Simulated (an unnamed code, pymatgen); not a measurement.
# Indexing a powder pattern

The list is the powder pattern of one crystalline phase, taken with Ag Kα (mean) X-rays, λ = 0.560885 Å. Its formula is AlSn3B4.

The pattern is calculated, not measured: kinematic powder X-ray diffraction, neutral independent atoms without anomalous dispersion, Lorentz-polarisation factor of an unpolarised beam without monochromator (pymatgen; isotropic B of 0.39 Å² (Sn), 0.45 Å² (Al) and 0.55 Å² (B)). The library's third form-factor coefficient of Sn was corrected from 2.118 to 2.78. Listed are lines of intensity 2 or more between 0° and 30°.

```tsv
2θ (°)	I
6.161	14.6
8.717	13.8
10.682	100.0
12.340	42.9
13.804	8.9
15.128	6.8
17.486	44.2
18.556	4.6
19.569	3.2
20.534	47.3
21.458	11.9
23.200	3.7
24.827	7.2
25.603	2.7
27.095	18.8
27.813	14.8
```

**Task.** Index the lines, give the cell and say what the absences tell of the space group.

Take 1/d² = (2 sin θ/λ)² for each line. The values are whole multiples N of one number, 0.036721 Å⁻², so the metric is cubic with N = h² + k² + l².

```
2θ (°)  1/d² (Å⁻²)   N       hkl  a = d√N (Å)
 6.161     0.03672   1       100       5.2186
 8.717     0.07344   2       110       5.2187
10.682     0.11017   3       111       5.2184
12.340     0.14688   4       200       5.2186
13.804     0.18362   5       210       5.2183
15.128     0.22032   6       211       5.2186
17.486     0.29377   8       220       5.2184
18.556     0.33050   9  221, 300       5.2183
19.569     0.36721  10       310       5.2184
20.534     0.40393  11       311       5.2185
21.458     0.44066  12       222       5.2184
23.200     0.51409  14       321       5.2185
24.827     0.58756  16       400       5.2184
25.603     0.62424  17  322, 410       5.2185
27.095     0.69771  19       331       5.2184
27.813     0.73444  20       420       5.2184
```

Cell: a = 5.2184 Å; volume 142.1 Å³.

In the true structure no condition holds for general hkl: the lattice is primitive. The space group sets no further condition on zones or rows. Absences alone leave P23, Pm-3, P432, P-43m and Pm-3m; intensities must choose among them.

In the model, 1 formula unit of AlSn3B4 fills the cell, 17.8 Å³ a site, density 4.98 g/cm³.

The pattern was computed from this structure, AlSn3B4, P-43m (no. 215):

```csv
site,atom,x,y,z
3c,Sn,0,1/2,1/2
1a,Al,0,0,0
4e,B,0.2439,0.2439,0.2439
```

The structure is made up (other elements in a known structure type) and was relaxed with DFT (r2SCAN) in that symmetry; it need not be stable.

What the underlying runs cost (AlSn3B4), all on 4 threads of Arm Neoverse V2, shared host:

| program | run | level | atoms | k-mesh | cutoff | wall time |
| --- | --- | --- | --- | --- | --- | --- |
| pymatgen | X-ray powder pattern | – | – | – | – | 1.2 s |
| unnamed code | cell relaxation | r2SCAN | 8 | 6×6×6 | 500 eV | 41 s |

[Logs are printed without paths, hosts, clocks, repeated set-up lines and the standing remarks that a program may print on its own settings, such as how far it seeks lower states.]

[A formula made up here can match a known compound.]
